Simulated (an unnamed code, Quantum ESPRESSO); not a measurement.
# 1T-SrClI, 2 layers, AB stacking in an electric field, part 3 of 6

How does 1T-SrClI, 2 layers, AB stacking respond to a gate-like field without added charge?

Quantum ESPRESSO 7.5; plane-wave DFT, PBE, GBRV ultrasoft pseudopotentials; geometry and cross-check by the unnamed code with PAW datasets.

So far. Step 3 (Ground state: no field): The run needed 12 iterations to bring the estimated error under 1e-09 Ry; the largest force on any atom, held or free, is 0.08 eV/Å. Step 4 (Electrostatic potential): The vacuum is flat to 0.1 meV/Å, so its level is well defined. Inside the slab the curve depends on the local part of the pseudopotentials; only the vacuum level has a meaning of its own.

**5. Band structure: no field**

The density is frozen and the levels are solved along a path.

The input, f0.bands.in:

```
&control
  prefix = 'f0.bands'
  outdir = './out'
  pseudo_dir = './pseudo'
  calculation = 'bands'
  tefield = .true.
  dipfield = .true.
/
&system
  ibrav = 0
  nat = 6
  ntyp = 3
  ecutwfc = 40
  ecutrho = 200
  occupations = 'smearing'
  smearing = 'fd'
  degauss = 0.004
  edir = 3
  emaxpos = 0.97
  eopreg = 0.04
  eamp = 0.0
  nbnd = 30
/
&electrons
  conv_thr = 1e-07
  mixing_beta = 0.4
  electron_maxstep = 120
  mixing_mode = 'local-TF'
/
ATOMIC_SPECIES
  I   126.9045  i_pbe_v1.uspp.F.UPF
  Sr  87.6200  sr_pbe_v1.uspp.F.UPF
  Cl  35.4500  cl_pbe_v1.4.uspp.F.UPF
CELL_PARAMETERS angstrom
  4.56112481037920 -0.00000000000000 0.00000000000000
  -2.28056240518960 3.95004995561986 -0.00000000000000
  0.00000000000000 0.00000000000000 27.61495620700000
ATOMIC_POSITIONS crystal
  I   0.666666666667 0.333333333333 0.329785783797
  Sr  0.000000000000 0.000000000000 0.399427469307
  Cl  0.333333333333 0.666666666667 0.445671930491
  I   -0.000000000000 0.000000000000 0.554061580023
  Sr  0.333333333333 0.666666666667 0.623212338202
  Cl  0.666666666667 0.333333333333 0.670388672979
K_POINTS crystal_b
4
  0.0000000000 0.0000000000 0.0000000000 14
  0.5000000000 0.0000000000 0.0000000000 14
  0.3333333333 0.3333333333 0.0000000000 14
  0.0000000000 0.0000000000 0.0000000000 1
```

Command:

```
$ cp -r out/f0.save out/f0.bands.save
$ cp out/f0.xml out/f0.bands.xml
$ OMP_NUM_THREADS=1 mpirun -n 4 pw.x -nk 4 -in f0.bands.in > f0.bands.out
```

The program printed:

```text
[banner, memory and clock lines left out]
Program PWSCF v.7.5 starts

          URL

     Presently no symmetry can be used with electric field

     Atomic positions and unit cell read from directory:
     ./out/f0.bands.save/

     G-vector sticks info

     bravais-lattice index     =            0
     lattice parameter (alat)  =       8.6193  a.u.
     unit-cell volume          =    3357.4960 (a.u.)^3
     number of atoms/cell      =            6
     number of atomic types    =            3
     number of electrons       =        48.00
     number of Kohn-Sham states=           30
     kinetic-energy cutoff     =      40.0000  Ry
     charge density cutoff     =     200.0000  Ry
     Exchange-correlation=  SLA  PW   PBX  PBC
                           (   1   4   3   4   0   0   0)

     celldm(1)=   8.619277  celldm(2)=   0.000000  celldm(3)=   0.000000
     celldm(4)=   0.000000  celldm(5)=   0.000000  celldm(6)=   0.000000

     crystal axes: (cart. coord. in units of alat)
               a(1) = (   1.000000  -0.000000   0.000000 )
               a(2) = (  -0.500000   0.866025  -0.000000 )
               a(3) = (   0.000000   0.000000   6.054418 )

     reciprocal axes: (cart. coord. in units 2 pi/alat)
               b(1) = (  1.000000  0.577350 -0.000000 )
               b(2) = (  0.000000  1.154701 -0.000000 )
               b(3) = (  0.000000  0.000000  0.165169 )

     PseudoPot. # 1 for I  read from file:
     ./pseudo/i_pbe_v1.uspp.F.UPF
     Pseudo is Ultrasoft + core correction, Zval =  7.0
     Generated by new atomic code, or converted to UPF format
     Using radial grid of  893 points,  6 beta functions with:
                l(1) =   0
                l(2) =   0
                l(3) =   1
                l(4) =   1
                l(5) =   2
                l(6) =   2
     Q(r) pseudized with  8 coefficients,  rinner =    1.500   1.500   1.500
                                                       1.500   1.500

     PseudoPot. # 2 for Sr read from file:
     ./pseudo/sr_pbe_v1.uspp.F.UPF
     Pseudo is Ultrasoft + core correction, Zval = 10.0
     Generated by new atomic code, or converted to UPF format
     Using radial grid of  883 points,  6 beta functions with:
                l(1) =   0
                l(2) =   0
                l(3) =   1
                l(4) =   1
                l(5) =   2
                l(6) =   2
     Q(r) pseudized with  6 coefficients,  rinner =    1.400   1.400   1.400
                                                       1.400   1.400

     PseudoPot. # 3 for Cl read from file:
     ./pseudo/cl_pbe_v1.4.uspp.F.UPF
     Pseudo is Ultrasoft + core correction, Zval =  7.0
     Generated by new atomic code, or converted to UPF format
     Using radial grid of  909 points,  6 beta functions with:
                l(1) =   0
                l(2) =   0
                l(3) =   1
                l(4) =   1
                l(5) =   2
                l(6) =   2
     Q(r) pseudized with  8 coefficients,  rinner =    1.300   1.300   1.300
                                                       1.300   1.300

     atomic species   valence    mass     pseudopotential
     I                 7.00   126.90450     I ( 1.00)
     Sr               10.00    87.62000     Sr( 1.00)
     Cl                7.00    35.45000     Cl( 1.00)

     No symmetry found

   Cartesian axes

     site n.     atom                  positions (alat units)
         1        I      tau(   1) = (   0.5000000   0.2886751   1.9966610  )
         2        Sr     tau(   2) = (   0.0000000   0.0000000   2.4183009  )
         3        Cl     tau(   3) = (  -0.0000000   0.5773503   2.6982842  )
         4        I      tau(   4) = (   0.0000000   0.0000000   3.3545204  )
         5        Sr     tau(   5) = (  -0.0000000   0.5773503   3.7731880  )
         6        Cl     tau(   6) = (   0.5000000   0.2886751   4.0588133  )

     number of k points=    43  Fermi-Dirac smearing, width (Ry)=  0.0040
                       cart. coord. in units 2pi/alat
        k(    1) = (   0.0000000   0.0000000   0.0000000), wk =   0.0465116
        k(    2) = (   0.0357143   0.0206197   0.0000000), wk =   0.0465116
        k(    3) = (   0.0714286   0.0412393   0.0000000), wk =   0.0465116
        k(    4) = (   0.1071429   0.0618590   0.0000000), wk =   0.0465116
        k(    5) = (   0.1428571   0.0824786   0.0000000), wk =   0.0465116
        k(    6) = (   0.1785714   0.1030983   0.0000000), wk =   0.0465116
        k(    7) = (   0.2142857   0.1237179   0.0000000), wk =   0.0465116
        k(    8) = (   0.2500000   0.1443376   0.0000000), wk =   0.0465116
        k(    9) = (   0.2857143   0.1649572   0.0000000), wk =   0.0465116
        k(   10) = (   0.3214286   0.1855769   0.0000000), wk =   0.0465116
        k(   11) = (   0.3571429   0.2061965   0.0000000), wk =   0.0465116
        k(   12) = (   0.3928571   0.2268162   0.0000000), wk =   0.0465116
        k(   13) = (   0.4285714   0.2474358   0.0000000), wk =   0.0465116
        k(   14) = (   0.4642857   0.2680555   0.0000000), wk =   0.0465116
        k(   15) = (   0.5000000   0.2886751   0.0000000), wk =   0.0465116
        k(   16) = (   0.4880952   0.3092948   0.0000000), wk =   0.0465116
        k(   17) = (   0.4761905   0.3299144   0.0000000), wk =   0.0465116
        k(   18) = (   0.4642857   0.3505341   0.0000000), wk =   0.0465116
        k(   19) = (   0.4523810   0.3711537   0.0000000), wk =   0.0465116
        k(   20) = (   0.4404762   0.3917734   0.0000000), wk =   0.0465116
        k(   21) = (   0.4285714   0.4123930   0.0000000), wk =   0.0465116
        k(   22) = (   0.4166667   0.4330127   0.0000000), wk =   0.0465116
        k(   23) = (   0.4047619   0.4536324   0.0000000), wk =   0.0465116
        k(   24) = (   0.3928571   0.4742520   0.0000000), wk =   0.0465116
        k(   25) = (   0.3809524   0.4948717   0.0000000), wk =   0.0465116
        k(   26) = (   0.3690476   0.5154913   0.0000000), wk =   0.0465116
        k(   27) = (   0.3571429   0.5361110   0.0000000), wk =   0.0465116
        k(   28) = (   0.3452381   0.5567306   0.0000000), wk =   0.0465116
        k(   29) = (   0.3333333   0.5773503   0.0000000), wk =   0.0465116
        k(   30) = (   0.3095238   0.5361110   0.0000000), wk =   0.0465116
        k(   31) = (   0.2857143   0.4948717   0.0000000), wk =   0.0465116
        k(   32) = (   0.2619048   0.4536324   0.0000000), wk =   0.0465116
        k(   33) = (   0.2380952   0.4123930   0.0000000), wk =   0.0465116
        k(   34) = (   0.2142857   0.3711537   0.0000000), wk =   0.0465116
        k(   35) = (   0.1904762   0.3299144   0.0000000), wk =   0.0465116
[...]
1.7977   2.7513   3.0852   3.4550   3.6959   4.0918

          k = 0.4286 0.4124 0.0000 ( 14328 PWs)   bands (ev):

   -36.5876 -35.6561 -18.8398 -18.6384 -18.6337 -17.9259 -17.7092 -17.7048
   -16.4055 -15.5451 -13.3059 -12.3217  -5.4564  -5.0721  -4.8804  -4.6890
    -4.3220  -4.2630  -3.7783  -3.3861  -3.3579  -3.0262  -2.5038  -2.4132
     1.8731   2.8236   3.0334   3.4233   3.7103   4.0693

          k = 0.4167 0.4330 0.0000 ( 14338 PWs)   bands (ev):

   -36.5875 -35.6560 -18.8356 -18.6418 -18.6376 -17.9220 -17.7130 -17.7084
   -16.4027 -15.5421 -13.3041 -12.3197  -5.4351  -5.0926  -4.8764  -4.6711
    -4.3298  -4.2716  -3.7723  -3.3989  -3.3870  -3.0093  -2.5304  -2.4425
     1.9549   2.8988   2.9831   3.3906   3.7184   4.0478

          k = 0.4048 0.4536 0.0000 ( 14320 PWs)   bands (ev):

   -36.5875 -35.6559 -18.8314 -18.6497 -18.6373 -17.9181 -17.7207 -17.7080
   -16.3999 -15.5390 -13.3021 -12.3176  -5.4121  -5.1146  -4.8727  -4.6516
    -4.3473  -4.2716  -3.7684  -3.4320  -3.3939  -2.9907  -2.5688  -2.4616
     2.0402   2.9217   2.9874   3.3566   3.7196   4.0275

          k = 0.3929 0.4743 0.0000 ( 14314 PWs)   bands (ev):

   -36.5874 -35.6558 -18.8273 -18.6574 -18.6368 -17.9143 -17.7283 -17.7076
   -16.3973 -15.5362 -13.3001 -12.3156  -5.3877  -5.1377  -4.8694  -4.6309
    -4.3703  -4.2667  -3.7670  -3.4618  -3.4001  -2.9704  -2.6132  -2.4741
     2.1263   2.8753   3.0599   3.3229   3.7159   4.0098

          k = 0.3810 0.4949 0.0000 ( 14292 PWs)   bands (ev):

   -36.5873 -35.6558 -18.8235 -18.6645 -18.6364 -17.9108 -17.7351 -17.7072
   -16.3949 -15.5336 -13.2982 -12.3137  -5.3626  -5.1617  -4.8665  -4.6095
    -4.3953  -4.2603  -3.7684  -3.4852  -3.4065  -2.9488  -2.6583  -2.4831
     2.2096   2.8289   3.1254   3.2939   3.7095   3.9970

          k = 0.3690 0.5155 0.0000 ( 14292 PWs)   bands (ev):

   -36.5873 -35.6557 -18.8203 -18.6704 -18.6360 -17.9080 -17.7409 -17.7068
   -16.3930 -15.5315 -13.2966 -12.3119  -5.3374  -5.1861  -4.8641  -4.5881
    -4.4204  -4.2540  -3.7720  -3.5018  -3.4127  -2.9262  -2.7009  -2.4900
     2.2860   2.7870   3.1666   3.2820   3.7029   3.9902

          k = 0.3571 0.5361 0.0000 ( 14292 PWs)   bands (ev):

   -36.5872 -35.6557 -18.8180 -18.6749 -18.6358 -17.9060 -17.7452 -17.7065
   -16.3915 -15.5298 -13.2952 -12.3106  -5.3127  -5.2103  -4.8623  -4.5678
    -4.4438  -4.2489  -3.7765  -3.5120  -3.4182  -2.9038  -2.7385  -2.4950
     2.3490   2.7535   3.1701   3.2982   3.6985   3.9894

          k = 0.3452 0.5567 0.0000 ( 14272 PWs)   bands (ev):

   -36.5872 -35.6556 -18.8167 -18.6777 -18.6356 -17.9048 -17.7478 -17.7063
   -16.3905 -15.5288 -13.2944 -12.3096  -5.2899  -5.2330  -4.8611  -4.5513
    -4.4624  -4.2455  -3.7802  -3.5171  -3.4221  -2.8845  -2.7672  -2.4981
     2.3903   2.7332   3.1581   3.3191   3.6978   3.9926

          k = 0.3333 0.5774 0.0000 ( 14307 PWs)   bands (ev):

   -36.5872 -35.6556 -18.8162 -18.6786 -18.6355 -17.9045 -17.7486 -17.7062
   -16.3902 -15.5285 -13.2940 -12.3093  -5.2767  -5.2462  -4.8607  -4.5443
    -4.4702  -4.2444  -3.7816  -3.5186  -3.4235  -2.8760  -2.7789  -2.4992
     2.4039   2.7277   3.1518   3.3269   3.6986   3.9953

          k = 0.3095 0.5361 0.0000 ( 14291 PWs)   bands (ev):

   -36.5872 -35.6557 -18.8173 -18.6754 -18.6358 -17.9053 -17.7456 -17.7065
   -16.3916 -15.5299 -13.2955 -12.3108  -5.3077  -5.2143  -4.8627  -4.5641
    -4.4472  -4.2485  -3.7752  -3.5135  -3.4173  -2.9001  -2.7416  -2.4951
     2.3670   2.7274   3.1793   3.3069   3.6865   3.9781

          k = 0.2857 0.4949 0.0000 ( 14309 PWs)   bands (ev):

   -36.5874 -35.6558 -18.8186 -18.6680 -18.6363 -17.9060 -17.7384 -17.7070
   -16.3957 -15.5345 -13.3004 -12.3159  -5.3409  -5.1762  -4.8693  -4.5912
    -4.4108  -4.2578  -3.7584  -3.4960  -3.4007  -2.9305  -2.6712  -2.4837
     2.2992   2.7006   3.1926   3.3111   3.6512   3.9476

          k = 0.2619 0.4536 0.0000 ( 14305 PWs)   bands (ev):

   -36.5877 -35.6561 -18.8172 -18.6601 -18.6358 -17.9040 -17.7305 -17.7067
   -16.4027 -15.5422 -13.3091 -12.3249  -5.3624  -5.1430  -4.8809  -4.6075
    -4.3822  -4.2642  -3.7367  -3.4605  -3.3794  -2.9446  -2.5892  -2.4676
     2.2332   2.6580   3.1423   3.3317   3.6061   3.9336

          k = 0.2381 0.4124 0.0000 ( 14301 PWs)   bands (ev):

   -36.5880 -35.6565 -18.8114 -18.6564 -18.6315 -17.8975 -17.7266 -17.7027
   -16.4124 -15.5530 -13.3217 -12.3378  -5.3704  -5.1156  -4.8973  -4.6089
    -4.3701  -4.2601  -3.7116  -3.4072  -3.3570  -2.9359  -2.5024  -2.4483
     2.1792   2.6159   3.0854   3.2657   3.5551   3.8751

          k = 0.2143 0.3712 0.0000 ( 14329 PWs)   bands (ev):

   -36.5886 -35.6570 -18.8006 -18.6578 -18.6233 -17.8861 -17.7279 -17.6945
   -16.4247 -15.5667 -13.3376 -12.3543  -5.3654  -5.0947  -4.9179  -4.5947
    -4.3720  -4.2473  -3.6794  -3.3550  -3.3224  -2.9020  -2.4408  -2.4021
     2.1398   2.5805   3.0221   3.1297   3.4986   3.7355

          k = 0.1905 0.3299 0.0000 ( 14331 PWs)   bands (ev):

   -36.5892 -35.6577 -18.7855 -18.6613 -18.6141 -17.8702 -17.7312 -17.6853
   -16.4396 -15.5832 -13.3560 -12.3733  -5.3494  -5.0807  -4.9424  -4.5662
    -4.3789  -4.2345  -3.6345  -3.3316  -3.2542  -2.8434  -2.4219  -2.3154
     2.1142   2.5474   2.8872   3.0450   3.4067   3.6216

          k = 0.1667 0.2887 0.0000 ( 14333 PWs)   bands (ev):

   -36.5898 -35.6583 -18.7681 -18.6638 -18.6056 -17.8519 -17.7335 -17.6768
   -16.4567 -15.6021 -13.3758 -12.3938  -5.3252  -5.0737  -4.9704  -4.5266
    -4.3861  -4.2263  -3.5716  -3.3164  -3.1799  -2.7629  -2.4060  -2.2294
     2.0998   2.4890   2.7407   3.0122   3.2643   3.5688

          k = 0.1429 0.2474 0.0000 ( 14353 PWs)   bands (ev):

   -36.5905 -35.6590 -18.7524 -18.6617 -18.5983 -17.8348 -17.7315 -17.6694
   -16.4757 -15.6230 -13.3958 -12.4144  -5.2956  -5.0736  -4.9999  -4.4801
    -4.3936  -4.2234  -3.4871  -3.3079  -3.1085  -2.6682  -2.3846  -2.1495
     2.0894   2.3716   2.6724   2.9771   3.1362   3.5366

          k = 0.1190 0.2062 0.0000 ( 14341 PWs)   bands (ev):

   -36.5912 -35.6597 -18.7431 -18.6515 -18.5923 -17.8236 -17.7220 -17.6633
   -16.4956 -15.6449 -13.4146 -12.4339  -5.2640  -5.0803  -5.0265  -4.4298
    -4.4037  -4.2246  -3.3854  -3.3058  -3.0430  -2.5798  -2.3404  -2.0781
     2.0553   2.2575   2.6490   2.9051   3.0785   3.3901

          k = 0.0952 0.1650 0.0000 ( 14373 PWs)   bands (ev):

   -36.5919 -35.6604 -18.7411 -18.6337 -18.5876 -17.8197 -17.7050 -17.6585
   -16.5152 -15.6665 -13.4312 -12.4511  -5.2358  -5.0914  -5.0450  -4.4183
    -4.3781  -4.2283  -3.3449  -3.2393  -2.9858  -2.5274  -2.2518  -2.0173
     1.9519   2.2286   2.6272   2.8174   3.0426   3.2231

          k = 0.0714 0.1237 0.0000 ( 14381 PWs)   bands (ev):

   -36.5924 -35.6609 -18.7432 -18.6136 -18.5840 -17.8205 -17.6849 -17.6549
   -16.5332 -15.6861 -13.4449 -12.4652  -5.2199  -5.0959  -5.0562  -4.4361
    -4.3281  -4.2329  -3.3711  -3.1128  -2.9394  -2.5102  -2.1323  -1.9688
     1.8173   2.2589   2.5921   2.7295   2.9327   3.1869

          k = 0.0476 0.0825 0.0000 ( 14361 PWs)   bands (ev):

   -36.5928 -35.6613 -18.7463 -18.5958 -18.5815 -17.8228 -17.6670 -17.6524
   -16.5476 -15.7019 -13.4550 -12.4756  -5.2197  -5.0869  -5.0631  -4.4539
    -4.2841  -4.2372  -3.4051  -2.9950  -2.9055  -2.5100  -2.0173  -1.9336
     1.6937   2.3157   2.5434   2.6335   2.8294   3.2214

          k = 0.0238 0.0412 0.0000 ( 14347 PWs)   bands (ev):

   -36.5931 -35.6616 -18.7487 -18.5838 -18.5801 -17.8249 -17.6548 -17.6509
   -16.5571 -15.7122 -13.4612 -12.4820  -5.2256  -5.0740  -5.0671  -4.4671
    -4.2528  -4.2402  -3.4329  -2.9099  -2.8851  -2.5157  -1.9350  -1.9123
     1.6058   2.3858   2.4968   2.5433   2.7692   3.2378

          k = 0.0000 0.0000 0.0000 ( 14355 PWs)   bands (ev):

   -36.5932 -35.6617 -18.7496 -18.5796 -18.5796 -17.8256 -17.6504 -17.6504
   -16.5604 -15.7158 -13.4632 -12.4842  -5.2285  -5.0685  -5.0685  -4.4721
    -4.2413  -4.2413  -3.4437  -2.8784  -2.8784  -2.5190  -1.9052  -1.9052
     1.5737   2.4477   2.4774   2.4774   2.7482   3.2261

     XML data file, pseudopotentials, collected wavefunctions

[key lines of the parts left out:]
Dipole field          0.0012 Ry au,
```

Band numbers count within the set of bands kept for display. The electronic bands at the labelled points (eV, zero at the highest filled level of the SCF mesh; v1 is the highest filled band, c1 the lowest empty one):

```tsv
point	v4	v3	v2	v1	c1	c2	c3	c4
Γ	-0.97	-0.61	0.00	0.00	3.48	4.35	4.38	4.38
halfway	-1.15	-0.79	-0.49	-0.19	3.79	4.33	4.65	4.95
M	-1.30	-1.18	-0.56	-0.35	3.51	4.46	5.14	5.51
halfway	-1.48	-1.10	-0.63	-0.54	3.86	4.80	4.89	5.30
K	-1.52	-0.97	-0.87	-0.59	4.31	4.63	5.06	5.23
halfway	-1.27	-0.86	-0.50	-0.32	4.01	4.39	4.65	4.92
Γ	-0.97	-0.61	0.00	0.00	3.48	4.35	4.38	4.38
```

Along this path the valence top lies at Γ and the conduction bottom at Γ.

**6. Self-consistent run: field 0.1 V/Å**

eamp is the field in Hartree atomic units (1 a.u. = 51.42 V/Å). With dipfield on, it is the field in the vacuum beside an isolated sheet. The run starts from the density of the one before.

The input, f1.in:

```
&control
  prefix = 'f1'
  outdir = './out'
  pseudo_dir = './pseudo'
  calculation = 'scf'
  tprnfor = .true.
  tefield = .true.
  dipfield = .true.
/
&system
  ibrav = 0
  nat = 6
  ntyp = 3
  ecutwfc = 40
  ecutrho = 200
  occupations = 'smearing'
  smearing = 'fd'
  degauss = 0.004
  edir = 3
  emaxpos = 0.97
  eopreg = 0.04
  eamp = 0.00194469
/
&electrons
  conv_thr = 1e-09
  mixing_beta = 0.4
  electron_maxstep = 120
  mixing_mode = 'plain'
  startingpot = 'file'
/
ATOMIC_SPECIES
  I   126.9045  i_pbe_v1.uspp.F.UPF
  Sr  87.6200  sr_pbe_v1.uspp.F.UPF
  Cl  35.4500  cl_pbe_v1.4.uspp.F.UPF
CELL_PARAMETERS angstrom
  4.56112481037920 -0.00000000000000 0.00000000000000
  -2.28056240518960 3.95004995561986 -0.00000000000000
  0.00000000000000 0.00000000000000 27.61495620700000
ATOMIC_POSITIONS crystal
  I   0.666666666667 0.333333333333 0.329785783797
  Sr  0.000000000000 0.000000000000 0.399427469307
  Cl  0.333333333333 0.666666666667 0.445671930491
  I   -0.000000000000 0.000000000000 0.554061580023
  Sr  0.333333333333 0.666666666667 0.623212338202
  Cl  0.666666666667 0.333333333333 0.670388672979
K_POINTS automatic
  6 6 1 0 0 0
```

Command:

```
$ cp -r out/f0.save out/f1.save
$ OMP_NUM_THREADS=1 mpirun -n 4 pw.x -nk 2 -in f1.in > f1.out
```

The program printed:

```text
[banner, memory and clock lines left out]
Program PWSCF v.7.5 starts
[...]
number of electrons       =        48.00
     number of Kohn-Sham states=           29
     kinetic-energy cutoff     =      40.0000  Ry
     charge density cutoff     =     200.0000  Ry
[...]
number of k points=    20  Fermi-Dirac smearing, width (Ry)=  0.0040
[...]
Dense  grid:   160597 G-vectors     FFT dimensions: (  40,  40, 240)
[...]
The initial density is read from file :
[...]
negative rho (up, down):  1.598E-01 0.000E+00
[...]
Starting wfcs are   42 randomized atomic wfcs
[...]
negative rho (up, down):  1.598E-01 0.000E+00
[...]
estimated scf accuracy    <       0.00347235 Ry
[...]
negative rho (up, down):  1.599E-01 0.000E+00
[...]
estimated scf accuracy    <       0.00120550 Ry
[...]
negative rho (up, down):  1.599E-01 0.000E+00
[...]
estimated scf accuracy    <       0.00001338 Ry
[...]
negative rho (up, down):  1.598E-01 0.000E+00
[...]
estimated scf accuracy    <       0.00000237 Ry
[...]
negative rho (up, down):  1.598E-01 0.000E+00
[...]
estimated scf accuracy    <       0.00000034 Ry
[...]
negative rho (up, down):  1.598E-01 0.000E+00
[...]
estimated scf accuracy    <       0.00000002 Ry
[...]
negative rho (up, down):  1.598E-01 0.000E+00
[...]
estimated scf accuracy    <          6.1E-09 Ry
[...]
negative rho (up, down):  1.598E-01 0.000E+00
[...]
Computed dipole along edir(3) :
        Dipole                0.4669 Ry au,          1.1868 Debye
        Dipole field          0.0017 Ry au,
        E field amplitude [Ha a.u.]:  1.9447E-03
        Potential amp.        0.0197 Ry
        Total length         50.0973 bohr
[...]
the Fermi energy is     0.4114 ev
!    total energy              =    -339.09020189 Ry
     estimated scf accuracy    <          3.5E-10 Ry
     smearing contrib. (-TS)   =      -0.00000000 Ry
     internal energy E=F+TS    =    -339.09020189 Ry
[...]
one-electron contribution =   -1370.76040943 Ry
     hartree contribution      =     691.63094649 Ry
     xc contribution           =    -152.43211335 Ry
     ewald contribution        =     492.47237446 Ry
     electric field correction =      -0.00100005 Ry
     convergence has been achieved in   8 iterations
     negative rho (up, down):  1.598E-01 0.000E+00
[...]
Total force =     0.006164     Total SCF correction =     0.000033
[...]
```

Numbers from this step:

```
free energy                          : -4613.5572 eV
Fermi energy                         : 0.4114 eV
dipole along the normal              : 0.2471 e·Å
valence top, on the run's zero       : -2.033 eV
conduction bottom, on the run's zero : 1.707 eV
gap by band count                    : 3.739 eV
```

The dipole goes from 0.1629 to 0.2471 e Å, 0.8419 e Å per V/Å.

**7. Electrostatic potential**

The input, f1.pot.in:

```
&inputpp
  prefix = 'f1'
  outdir = './out'
  filplot = 'f1.pot.dat'
  plot_num = 11
/
```

Command:

```
$ OMP_NUM_THREADS=1 mpirun -n 4 pp.x -in f1.pot.in > f1.pot.out
```

Numbers from this step:

| Quantity | Value |
| --- | --- |
| slope of the potential above | 0.1000 eV/Å |
| upper vacuum line continued to the top atoms, over the valence top | 5.529 eV |
| slope of the potential below | 0.09998 eV/Å |
| lower vacuum line continued to the bottom atoms, over the valence top | 7.070 eV |

The slope in the vacuum is 0.100 eV/Å for an applied 0.10 V/Å, as it should be.

(Part 3 of 6 ends here.)

[Logs are printed without paths, hosts, clocks, repeated set-up lines and the standing remarks that a program may print on its own settings, such as how far it seeks lower states.]

[Hosts, paths, dates, database ids (printed as entryN), source tags and the programs' standing remarks are cut or masked in the printed files.]

[Maps of the electrostatic potential energy from the unnamed code leave out the sawtooth potential of an applied field or a dipole correction, so their vacuum need not be flat; planar profiles and work functions include it.]
